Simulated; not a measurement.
# Calculated records

### NaScBr3, from a guessed structure to a relaxed one

It takes space group Pm-3m (No. 221, cubic). The conventional cell has a = 5.386 Å, b = 5.386 Å, c = 5.386 Å, α = 90.00°, β = 90.00°, γ = 90.00°. Nearest to Br lie 2 Sc at 2.69 Å. Nearest to Sc lie 6 Br at 2.69 Å. Nearest to Na lie 12 Br at 3.81 Å. Farther neighbours and most contacts between anions are not listed.

```xyz
5
Lattice="5.3865 0.0000 0.0000 0.0000 5.3865 0.0000 0.0000 0.0000 5.3865" Properties=species:S:1:pos:R:3 pbc="T T T"
Br    2.6932    2.6932    0.0000
Br    2.6932    0.0000    2.6932
Br    0.0000    2.6932    2.6932
Sc    2.6932    2.6932    2.6932
Na    0.0000    0.0000    0.0000
```

| Quantity | Value |
| --- | --- |
| method | DFT, PBE, plane-wave PAW, files of the set soft_1, scalar-relativistic, no spin, cell and ions relaxed at zero pressure; PAW set soft_1 (and 1 further level or step) |
| program | unnamed code |
| settings of one run | cutoff 420 eV, 5×5×5 k-mesh, Fermi-Dirac occupations, smearing width 0.05 eV, PAW set soft 1 |
| cost | 2 runs, 6.1 s in all on 4 threads of Arm Neoverse V2, shared host (the runs of this entry) |
| notes | This run has no spin polarisation although its electron count is odd. Bands cross the Fermi level, so it is a metal or semimetal at this level. The electron count is odd, which forces that without spin polarisation or a larger cell. |
| space group, relaxed | Pm-3m |
| conventional cell | a = 5.386, b = 5.386, c = 5.386 Å; α = 90.0°, β = 90.0°, γ = 90.0° |
| volume per atom | 31.26 Å³ (guess 30.30) |

NaScBr3 relaxes to Pm-3m with a = 5.386, b = 5.386 and c = 5.386 Å. The guessed volume was 3 % too small.

[Logs are printed without paths, hosts, clocks, repeated set-up lines and the standing remarks that a program may print on its own settings, such as how far it seeks lower states.]

[Hosts, paths, dates, database ids (printed as entryN), source tags and the programs' standing remarks are cut or masked in the printed files.]
